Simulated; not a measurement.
# The 1T-GeSe2 bilayer (AA) under a gate, part 2 of 3

How does the 1T-GeSe2 bilayer (AA) take up charge from its gate?

Plane-wave DFT, PBE-D3(BJ), built-in PAW.

So far. Step 2 (Relaxation): The lattice constant a goes from 3.289 to 3.593 Å.

## Step 3: Gated layer, added electrons 0, start network

The slab is cut off from its images along the normal. A charged sheet stands for each gate, the layer takes the opposite charge, and a barrier ahead of the sheet keeps electrons from leaking to it. The uncharged case sets the zero; a dense mesh is needed because few carriers fill a small part of the zone.

The cell differs from the one that the last finished run ended in (c 47.592 → 47.287 Å).

input.yaml

```yaml
crystal:
  lattice:
    - [3.592771245, 0.0, 0.0]
    - [-1.7963856225, 3.1114311682, 0.0]
    - [0.0, 0.0, 47.2870926967]
  atoms:
    - { symbol: Se, position: [0.6666666667, 0.3333333333, 0.404973089] }
    - { symbol: Ge, position: [0.0, 0.0, 0.437087146] }
    - { symbol: Se, position: [0.3333333333, 0.6666666667, 0.4692454142] }
    - { symbol: Se, position: [0.6666666667, 0.3333333333, 0.5307545858] }
    - { symbol: Ge, position: [0.0, 0.0, 0.562912854] }
    - { symbol: Se, position: [0.3333333333, 0.6666666667, 0.595026911] }
  periodic: [true, true, false]
  symmetry: { detect: true }
kpoints:
  mp_grid: { grid: [36, 36, 1] }
  band_path:
    path: [[0, 0, 0], [0.5, 0, 0], [0.33333333, 0.33333333, 0], [0, 0, 0]]
    npoints: 16
hamiltonian:
  xc: pbe
  dispersion: d3bj
scf:
  occupations: { method: fermi_dirac, width: 0.05 }
  convergence: { dr2_threshold: 1.0e-10 }
output:
  forces: true
  eigenvalues: true
  dos: { projected: true, e_range: [-3, 3], de: 0.01 }
  write_potential: true
  write_density: true
  volumetric_format: npy
  elf: true
external_charges:
  - { charge: 0, barrier: 10, axis: 3, height: 32.637, sigma: 0.25 }
```

Run with:

```sh
$ dft run input.yaml --threads 4 --pin off --max-ram 12288MiB --backend cpu --events-out ev --progress --plain --runs-dir out
```

Numbers of over 12 decimals in the logs are rounded to 6 here.

Output:

```text
[...]
Crystal: 6 atoms, lattice volume = 528.606 Å³
Basis set: ecut = 420 eV, 10167 PW (Γ), exchange–correlation on 50×50×640 points (8 copies of the dense FFT grid, shifted against one another)
Bands: 56, of which v1, the nominal top of the filled ones, is band 46 counted from 1 (45 counted from 0)
Symmetry: 6 space group operations
k-points: 127 of 1296 (time reversal used)
[...]
SCF iter   1: F=—  HF=-30468.831287 eV  |F-HF|=—  |Δ(HF+E_count)|=         —  Δρ=1.40e-3  dr2=7.79e-2  ethr=1.77e-3  ⟨swp⟩=14.0  Hψ=40671  notcnv=0  defer=177
[...]
SCF iter  10: F=-30468.815749 eV  HF=-30468.815749 eV  |F-HF|=9.24e-10  |Δ(HF+E_count)|=  4.58e-10  Δρ=3.51e-8  dr2=6.24e-12  ethr=1.00e-12  ⟨swp⟩=22.9  Hψ=53143  notcnv=0
SCF 1 converged in 10 iterations: F = -30468.815749 eV  dr2 = 6.24e-12
[...]
NSCF: frozen V_eff on 49 k-points
[...]
SCF converged after 10 iterations
Free energy (F): -30468.815749 eV
[...]
Internal energy: -30468.801843 eV  (E = F + TS)
E sigma→0 (E₀):  -30468.808796 eV
Entropy (-TS):   -0.013907 eV (-2.318 meV/atom)
Fermi energy:    -5.543880 eV
[...]
--- Forces (eV/Å), atoms and charges each counted from 1 ---
  atom   1  Se     0.00000000     0.00000000     0.00896795
  atom   2  Ge     0.00000000     0.00000000     0.00361516
  atom   3  Se    -0.00000000     0.00000000    -0.01110815
  atom   4  Se     0.00000000     0.00000000     0.01111299
  atom   5  Ge     0.00000000    -0.00000000    -0.00369772
  atom   6  Se     0.00000000    -0.00000000    -0.00929527
  external charge   1     0.00000000     0.00000000     0.00040507
  max |Σ_I F_I| component, the external charges' with the atoms': 2.72e-8 eV/Å
--- Band table (eV; the first three rows and the last of 127) ---
  k-point 0: bands = [... 42 lower, -5.7503, -5.7503, -5.6544, -5.6544, -4.5545, -3.7167, -2.3357, -2.2302, ... 6 higher]
  k-point 1: bands = [... 42 lower, -5.7971, -5.7263, -5.7060, -5.6292, -4.4436, -3.6703, -2.2601, -2.1694, ... 6 higher]
  k-point 2: bands = [... 42 lower, -5.9303, -5.8678, -5.6812, -5.5781, -4.1896, -3.5687, -2.0890, -2.0029, ... 6 higher]
  k-point 126: bands = [... 42 lower, -7.2531, -7.2531, -6.4895, -6.4895, -4.8533, -4.1369, -0.9656, -0.9656, ... 6 higher]
```

It took 2.5 min on 4 threads of Arm Neoverse V2, shared host; peak memory 2.7 GiB; 10 min of CPU time.

In the SCF lines HF is the Harris–Foulkes energy and dr2 the Hartree energy of the density residual, in eV; the loop may stop once dr2 is under the threshold and the program's other checks hold. Hψ counts applications of the Hamiltonian.

Numbers from this step:

```yaml
energy_at_zero_smearing: -30468.8088 eV
potential_beyond_the_upper_barrier_and_gate_less_the_barrier_from_the_fermi_level: 5.542 eV
```

Running mean over a fixed 2.5 Å (it still follows the layers) of the planar mean; beyond a gate it holds the 10 eV model barrier. The electron's electrostatic potential energy less the Fermi level by z:

z (Å), electron's electrostatic potential energy less the Fermi level (eV) and a bar from the least value:
```
        4        5.5 ###############
        6        5.5 ###############
        8        5.5 ###############
       10        5.5 ###############
       12        5.5 ###############
       14        5.5 ###############
       16        5.5 ###############
       18        2.2 ###########
       20       -5.0 
       22       -3.2 ###
       24        0.8 #########
       26       -5.0 
       28       -2.9 ###
       30        4.5 ##############
       32        8.0 ###################
       34       15.3 ##############################
       36       15.5 ##############################
       38       15.5 ##############################
       40       15.5 ##############################
       42       15.5 ##############################
```

The density of states has structure finer than the step of the table below, so its rows give means over 0.2 eV, whole bins alone (the curve runs from -3 to 2 eV). Peaks (eV: height): -2.28: 6.96, -1.58: 9.25, -1.51: 8.73, -1.12: 8.45, -1.06: 10.0, -0.85: 12.8, -0.74: 10.8.

The density of states by energy, zero at the Fermi level; means over each step:

```csv
energy (eV),density of states (states/eV a cell)
-2.8,4.81
-2.6,3.88
-2.4,2.71
-2.2,2.94
-2.0,3.61
-1.8,3.02
-1.6,5.93
-1.4,4.73
-1.2,3.22
-1.0,5.79
-0.8,9.36
-0.6,4.41
-0.4,3.93
-0.2,3.38
0.0,1.49
0.2,0.637
0.4,1.29
0.6,1.44
0.8,2.54
1.0,2.62
1.2,2.17
1.4,2.85
1.6,2.06
1.8,1.84
```

Projected DOS per atom over height of the atomic layer and energy from the Fermi level. Layers: Se Ge Se Se Ge Se from below.

Ten even steps from '_' (0.04 states/eV) to '@' (2.03 states/eV), each cell a mean:
```
............
............
::........::
............
::..::::..::
............
____________
____________
____________
--__----__--
==__====__==
++__****__++
@@__@@@@__@@
++__****__++
::__::::__::
%%..****..%%
--__::::__--
==..----..==
::..::::..::
::..::::..::
==::----::==
--::----::--
```
Columns: height of the atomic layer (Å) from 19.1 to 28.1 (not evenly spaced); rows upwards: energy from the Fermi level (eV) from -2.98 to 1.97.

Electronic bands along the path, in eV, zero at the Fermi level:

```
  point  band 43  band 44  band 45  band 46  band 47  band 48  band 49  band 50
      Γ    -0.21    -0.21    -0.11    -0.11     0.99     1.83     3.21     3.31
halfway    -1.66    -0.70    -0.31    -0.10     1.02     1.42     3.95     4.36
      M    -1.62    -1.08    -0.70    -0.44    -0.22     0.26     3.78     4.12
halfway    -1.57    -1.56    -1.11    -0.87     0.91     0.95     4.56     4.70
      K    -1.71    -1.71    -0.95    -0.95     0.69     1.41     4.58     4.58
halfway    -1.44    -1.34    -0.92    -0.38     1.67     1.76     4.26     4.27
      Γ    -0.21    -0.21    -0.11    -0.11     0.99     1.83     3.21     3.31
```

ELF in the ca plane at fractional y = 0.000, with atoms of Ge within 0.2 Å of it. It is the smooth field of the valence electrons, not physical close to the nuclei.

Ten even steps from '0' (0.00) to '9' (0.74), each cell a mean:
```
00000000000000000000134200343100000013430024
00000000000000000123455434554321001234554345
00000000000000012567877544677764114677764457
00000000000000025899987423589996116999853247
00000000000000125899997412589996116999852147
00000000000000014689987534688985115898864357
00000000000000001245666544566542002456654456
00000000000000000011244312443210000123442134
00000000000000000000134100242100000012420014
```
Columns run along c (16.0 Å, from fractional 0.25 to 0.59 of the cell), rows up along a (3.6 Å). Atoms in or near the plane, at fractional coordinates: Ge at (0.44, 0.00), Ge at (0.56, 0.00).

Electrostatic potential energy in the ca plane at fractional y = 0.000, with atoms of Ge within 0.2 Å of it. With pseudopotentials it is smooth inside the atoms' cores, unlike the true potential.

Ten even steps from '0' (-40 eV) to '9' (0 eV), each cell a mean:
```
99999999999999999999984000168999999998610004
99999999999999999999987322588999999998852237
99999999999999999998888777888899999988887778
99999999999999999998778888887789999877888888
99999999999999999987778999887789999877889998
99999999999999999998888888888889999888888888
99999999999999999999988645788999999998875468
99999999999999999999985100378999999998730015
99999999999999999999983000168999999998610003
```
Columns run along c (16.0 Å, from fractional 0.25 to 0.59 of the cell; values clipped at the 3rd and 97th percentile), rows up along a (3.6 Å). Atoms in or near the plane, at fractional coordinates: Ge at (0.44, 0.00), Ge at (0.56, 0.00).

Valence density in the ca plane at fractional y = 0.000, with atoms of Ge within 0.2 Å of it. It is the smooth field of the valence electrons, not physical close to the nuclei.

Values in units of 1e0 e/Å³, 5 rows by 16 columns, each cell a mean:
```
0.0 0.0 0.0 0.0 0.0 0.0 0.0 0.1 3.8 4.3 0.1 0.0 0.0 0.2 4.3 3.8
0.0 0.0 0.0 0.0 0.0 0.0 0.1 0.3 0.3 0.3 0.3 0.1 0.1 0.3 0.3 0.3
0.0 0.0 0.0 0.0 0.0 0.0 0.1 0.4 0.2 0.2 0.4 0.1 0.1 0.4 0.2 0.2
0.0 0.0 0.0 0.0 0.0 0.0 0.1 0.2 0.4 0.4 0.2 0.1 0.1 0.2 0.4 0.4
0.0 0.0 0.0 0.0 0.0 0.0 0.0 0.1 7.6 8.7 0.1 0.0 0.0 0.1 8.7 7.6
```
Columns run along c (16.0 Å, from fractional 0.25 to 0.59 of the cell), rows up along a (3.6 Å). Atoms in or near the plane, at fractional coordinates: Ge at (0.44, 0.00), Ge at (0.56, 0.00).

There is no gap.

## Step 4: Gated layer, added electrons 3×10¹³ per cm², start atoms

input.yaml, the sections that differ from step 3:

```yaml
total_charge: -0.033536
kpoints:
  mp_grid: { grid: [36, 36, 1] }
output:
  forces: true
  eigenvalues: true
  write_potential: true
  write_density: true
  volumetric_format: npy
external_charges:
  - { charge: 0, barrier: 10, axis: 3, height: 32.637, sigma: 0.25 }
  - { charge: 0.033536, axis: 3, height: 34.137, sigma: 0.5 }
# crystal, hamiltonian, scf: as in step 3
```

Output:

```text
[...]
Crystal: 6 atoms, lattice volume = 528.606 Å³
Basis set: ecut = 420 eV, 10167 PW (Γ), exchange–correlation on 50×50×640 points (8 copies of the dense FFT grid, shifted against one another)
Bands: 56, of which v1, the nominal top of the filled ones, is band 46 counted from 1 (45 counted from 0)
Symmetry: 6 space group operations
k-points: 127 of 1296 (time reversal used)
[...]
SCF iter  11: F=-30468.959458 eV  HF=-30468.959458 eV  |F-HF|=8.08e-10  |Δ(HF+E_count)|=  5.28e-10  Δρ=5.44e-8  dr2=2.27e-11  ethr=1.00e-12  ⟨swp⟩=21.1  Hψ=54983  notcnv=0
SCF 1 converged in 11 iterations: F = -30468.959458 eV  dr2 = 2.27e-11
[...]
SCF converged after 11 iterations
Free energy (F): -30468.959458 eV
[...]
Internal energy: -30468.946893 eV  (E = F + TS)
E sigma→0 (E₀):  -30468.953176 eV
Entropy (-TS):   -0.012565 eV (-2.094 meV/atom)
Fermi energy:    -4.211134 eV
[...]
--- Forces (eV/Å), atoms and charges each counted from 1 ---
  atom   1  Se     0.00000000     0.00000000     0.01219143
  atom   2  Ge     0.00000000     0.00000000     0.00015728
  atom   3  Se     0.00000000     0.00000000    -0.01152165
  atom   4  Se     0.00000000     0.00000000     0.06900146
  atom   5  Ge     0.00000000     0.00000000    -0.07302038
  atom   6  Se     0.00000000     0.00000000     0.01151893
  external charge   1     0.00000000     0.00000000     0.00077579
  external charge   2     0.00000000     0.00000000    -0.00910238
  max |Σ_I F_I| component, the external charges' with the atoms': 4.76e-7 eV/Å
--- Band table (eV; the first three rows and the last of 127) ---
  k-point 0: bands = [... 42 lower, -4.4405, -4.4405, -4.3376, -4.3376, -3.2659, -2.4171, -1.0318, -0.9162, ... 6 higher]
  k-point 1: bands = [... 42 lower, -4.4873, -4.4163, -4.3896, -4.3125, -3.1536, -2.3701, -0.9568, -0.8556, ... 6 higher]
  k-point 2: bands = [... 42 lower, -4.6217, -4.5515, -4.3709, -4.2616, -2.8975, -2.2669, -0.7873, -0.6910, ... 6 higher]
  k-point 126: bands = [... 42 lower, -5.9573, -5.9456, -5.1954, -5.1775, -3.5486, -2.8333, 0.3157, 0.3353, ... 6 higher]
```

Wall time 2.3 min (4 threads); peak memory 2.6 GiB.

This step gave:

```yaml
energy_at_zero_smearing: -30468.9532 eV
potential_beyond_the_upper_barrier_and_gate_less_the_barrier_from_the_fermi_level: 2.881 eV
```

Force by atom:

| atom | x (eV/Å) | y (eV/Å) | z (eV/Å) | size |
| --- | --- | --- | --- | --- |
| Se1 | 0.0000 | 0.0000 | 0.0122 | 0.0122 |
| Ge2 | 0.0000 | 0.0000 | 0.0002 | 0.0002 |
| Se3 | 0.0000 | 0.0000 | -0.0115 | 0.0115 |
| Se4 | 0.0000 | 0.0000 | 0.0690 | 0.0690 |
| Ge5 | 0.0000 | 0.0000 | -0.0730 | 0.0730 |
| Se6 | 0.0000 | 0.0000 | 0.0115 | 0.0115 |

Against the uncharged case this takes +2.66 V.

## Step 5: Gated layer, added electrons -3×10¹³ per cm², start atoms

input.yaml: that of step 4 with these lines changed.

```diff
@@ -14,3 +14,3 @@
   symmetry: { detect: true }
-total_charge: -0.033536
+total_charge: 0.033536
 kpoints:
@@ -31,2 +31,2 @@
   - { charge: 0, barrier: 10, axis: 3, height: 32.637, sigma: 0.25 }
-  - { charge: 0.033536, axis: 3, height: 34.137, sigma: 0.5 }
+  - { charge: -0.033536, axis: 3, height: 34.137, sigma: 0.5 }
```

Output:

```text
[...]
Crystal: 6 atoms, lattice volume = 528.606 Å³
Basis set: ecut = 420 eV, 10167 PW (Γ), exchange–correlation on 50×50×640 points (8 copies of the dense FFT grid, shifted against one another)
Bands: 56, of which v1, the nominal top of the filled ones, is band 46 counted from 1 (45 counted from 0)
Symmetry: 6 space group operations
k-points: 127 of 1296 (time reversal used)
[...]
--- Band table (eV; the first three rows and the last of 127) ---
  k-point 0: bands = [... 42 lower, -7.0834, -7.0834, -6.9860, -6.9860, -5.8670, -5.0369, -3.6665, -3.5597, ... 6 higher]
  k-point 1: bands = [... 42 lower, -7.1305, -7.0597, -7.0371, -6.9609, -5.7575, -4.9909, -3.5915, -3.4979, ... 6 higher]
  k-point 2: bands = [... 42 lower, -7.2633, -7.1978, -7.0147, -6.9098, -5.5062, -4.8904, -3.4207, -3.3296, ... 6 higher]
  k-point 126: bands = [... 42 lower, -8.5808, -8.5703, -7.8197, -7.8007, -6.1788, -5.4586, -2.2884, -2.2714, ... 6 higher]
[key lines of the parts left out:]
SCF converged after 12 iterations
Free energy (F): -30468.587354 eV
Fermi energy:    -6.893000 eV
```

It took 2.7 min on 4 threads; peak memory 2.6 GiB; 11 min of CPU time.

Against the uncharged case this takes -2.69 V.

## Step 6: Gated layer, added electrons 8×10¹³ per cm², start atoms

input.yaml: that of step 5 with these lines changed.

```diff
@@ -14,3 +14,3 @@
   symmetry: { detect: true }
-total_charge: 0.033536
+total_charge: -0.089429
 kpoints:
@@ -31,2 +31,2 @@
   - { charge: 0, barrier: 10, axis: 3, height: 32.637, sigma: 0.25 }
-  - { charge: -0.033536, axis: 3, height: 34.137, sigma: 0.5 }
+  - { charge: 0.089429, axis: 3, height: 34.137, sigma: 0.5 }
```

Output:

```text
[...]
Crystal: 6 atoms, lattice volume = 528.606 Å³
Basis set: ecut = 420 eV, 10167 PW (Γ), exchange–correlation on 50×50×640 points (8 copies of the dense FFT grid, shifted against one another)
Bands: 56, of which v1, the nominal top of the filled ones, is band 46 counted from 1 (45 counted from 0)
Symmetry: 6 space group operations
k-points: 127 of 1296 (time reversal used)
[...]
--- Band table (eV; the first three rows and the last of 127) ---
  k-point 0: bands = [... 42 lower, -2.3308, -2.3308, -2.1921, -2.1921, -1.2009, -0.3228, 0.9622, 1.2083, ... 6 higher]
  k-point 1: bands = [... 42 lower, -2.3787, -2.3068, -2.2441, -2.1672, -1.0876, -0.2743, 1.0035, 1.2667, ... 6 higher]
  k-point 2: bands = [... 42 lower, -2.5164, -2.4049, -2.2611, -2.1170, -0.8319, -0.1658, 1.0656, 1.4121, ... 6 higher]
  k-point 126: bands = [... 42 lower, -3.8647, -3.8308, -3.0934, -3.0493, -1.4402, -0.7181, 2.3733, 2.4316, ... 6 higher]
[key lines of the parts left out:]
SCF converged after 13 iterations
Free energy (F): -30469.014516 eV
Fermi energy:    -2.042731 eV
```

The job ended after 2.5 min (4 threads; peak memory 2.6 GiB; 10 min of CPU time).

Against the uncharged case this takes +6.99 V.

## Step 7: Gated layer, added electrons -8×10¹³ per cm², start atoms

input.yaml: that of step 6 with these lines changed.

```diff
@@ -14,3 +14,3 @@
   symmetry: { detect: true }
-total_charge: -0.089429
+total_charge: 0.089429
 kpoints:
@@ -31,2 +31,2 @@
   - { charge: 0, barrier: 10, axis: 3, height: 32.637, sigma: 0.25 }
-  - { charge: 0.089429, axis: 3, height: 34.137, sigma: 0.5 }
+  - { charge: -0.089429, axis: 3, height: 34.137, sigma: 0.5 }
```

Output:

```text
[...]
Crystal: 6 atoms, lattice volume = 528.606 Å³
Basis set: ecut = 420 eV, 10167 PW (Γ), exchange–correlation on 50×50×640 points (8 copies of the dense FFT grid, shifted against one another)
Bands: 56, of which v1, the nominal top of the filled ones, is band 46 counted from 1 (45 counted from 0)
Symmetry: 6 space group operations
k-points: 127 of 1296 (time reversal used)
[...]
--- Band table (eV; the first three rows and the last of 127) ---
  k-point 0: bands = [... 42 lower, -9.3431, -9.3431, -9.2321, -9.2321, -8.0929, -7.2713, -5.9247, -5.8034, ... 6 higher]
  k-point 1: bands = [... 42 lower, -9.3906, -9.3197, -9.2825, -9.2072, -7.9861, -7.2257, -5.8513, -5.7397, ... 6 higher]
  k-point 2: bands = [... 42 lower, -9.5230, -9.4406, -9.2747, -9.1567, -7.7397, -7.1265, -5.6816, -5.5693, ... 6 higher]
  k-point 126: bands = [... 42 lower, -10.8275, -10.8021, -10.0677, -10.0144, -8.4229, -7.6924, -4.5293, -4.4885, ... 6 higher]
[key lines of the parts left out:]
SCF converged after 12 iterations
Free energy (F): -30468.015852 eV
Fermi energy:    -9.169903 eV
```

It took 2.9 min on 4 threads; peak memory 2.6 GiB; 12 min of CPU time.

Against the uncharged case this takes -7.24 V.

## Step 8: Gated layer, added electrons 15×10¹³ per cm²

input.yaml, the sections that differ from step 7:

```yaml
total_charge: -0.16768
kpoints:
  mp_grid: { grid: [36, 36, 1] }
  band_path:
    path: [[0, 0, 0], [0.5, 0, 0], [0.33333333, 0.33333333, 0], [0, 0, 0]]
    npoints: 16
output:
  forces: true
  eigenvalues: true
  dos: { projected: true, e_range: [-3, 3], de: 0.01 }
  write_potential: true
  write_density: true
  volumetric_format: npy
  elf: true
external_charges:
  - { charge: 0, barrier: 10, axis: 3, height: 32.637, sigma: 0.25 }
  - { charge: 0.16768, axis: 3, height: 34.137, sigma: 0.5 }
# crystal, hamiltonian, scf: as in step 7
```

Output:

```text
[...]
Crystal: 6 atoms, lattice volume = 528.606 Å³
Basis set: ecut = 420 eV, 10167 PW (Γ), exchange–correlation on 50×50×640 points (8 copies of the dense FFT grid, shifted against one another)
Bands: 56, of which v1, the nominal top of the filled ones, is band 46 counted from 1 (45 counted from 0)
Symmetry: 6 space group operations
k-points: 127 of 1296 (time reversal used)
[...]
--- Band table (eV; the first three rows and the last of 127) ---
  k-point 0: bands = [... 42 lower, 0.3171, 0.3171, 0.5350, 0.5350, 1.0586, 1.8026, 2.4491, 3.7419, ... 6 higher]
  k-point 1: bands = [... 42 lower, 0.2657, 0.3398, 0.4825, 0.5598, 1.1222, 1.8733, 2.4924, 3.8127, ... 6 higher]
  k-point 2: bands = [... 42 lower, 0.1242, 0.3208, 0.3843, 0.6093, 1.2396, 2.0589, 2.5880, 3.9774, ... 6 higher]
  k-point 126: bands = [... 42 lower, -1.2327, -1.1668, -0.4245, -0.3544, 1.2131, 1.9635, 4.8970, 5.0117, ... 6 higher]
[key lines of the parts left out:]
SCF converged after 22 iterations
Free energy (F): -30468.725176 eV
Fermi energy:    0.715028 eV
```

Wall time 5.7 min (4 threads); peak memory 2.6 GiB.

Running mean over a fixed 2.5 Å (it still follows the layers) of the planar mean; beyond a gate it holds the 10 eV model barrier. The electron's electrostatic potential energy less the Fermi level by z:

| z (Å) | electron's electrostatic potential energy less the Fermi level (eV) |
| --- | --- |
| 4 | 5.50 |
| 5 | 5.50 |
| 6 | 5.50 |
| 7 | 5.50 |
| 8 | 5.50 |
| 9 | 5.50 |
| 10 | 5.50 |
| 11 | 5.50 |
| 12 | 5.50 |
| 13 | 5.50 |
| 14 | 5.50 |
| 15 | 5.50 |
| 16 | 5.48 |
| 17 | 5.06 |
| 18 | 2.18 |
| 19 | -1.67 |
| 20 | -4.99 |
| 21 | -5.26 |
| 22 | -3.21 |
| 23 | 0.347 |
| 24 | 0.710 |
| 25 | -2.09 |
| 26 | -5.21 |
| 27 | -5.41 |
| 28 | -3.24 |
| 29 | 0.346 |
| 30 | 2.41 |
| 31 | 1.32 |
| 32 | 1.28 |
| 33 | 2.69 |
| 34 | 4.03 |
| 35 | 3.27 |
| 36 | 3.07 |
| 37 | 3.07 |
| 38 | 3.07 |
| 39 | 3.07 |
| 40 | 3.07 |
| 41 | 3.07 |
| 42 | 3.07 |
| 43 | 3.07 |

Against the uncharged case this takes +12.48 V.

[end of part 2 of 3]

[Logs are printed without paths, hosts, clocks, repeated set-up lines and the standing remarks that a program may print on its own settings, such as how far it seeks lower states.]

[Hosts, paths, dates, database ids (printed as entryN), source tags and the programs' standing remarks are cut or masked in the printed files.]

[Maps of the electrostatic potential energy from the program leave out the sawtooth potential of an applied field or a dipole correction, so their vacuum need not be flat; planar profiles and work functions include it.]
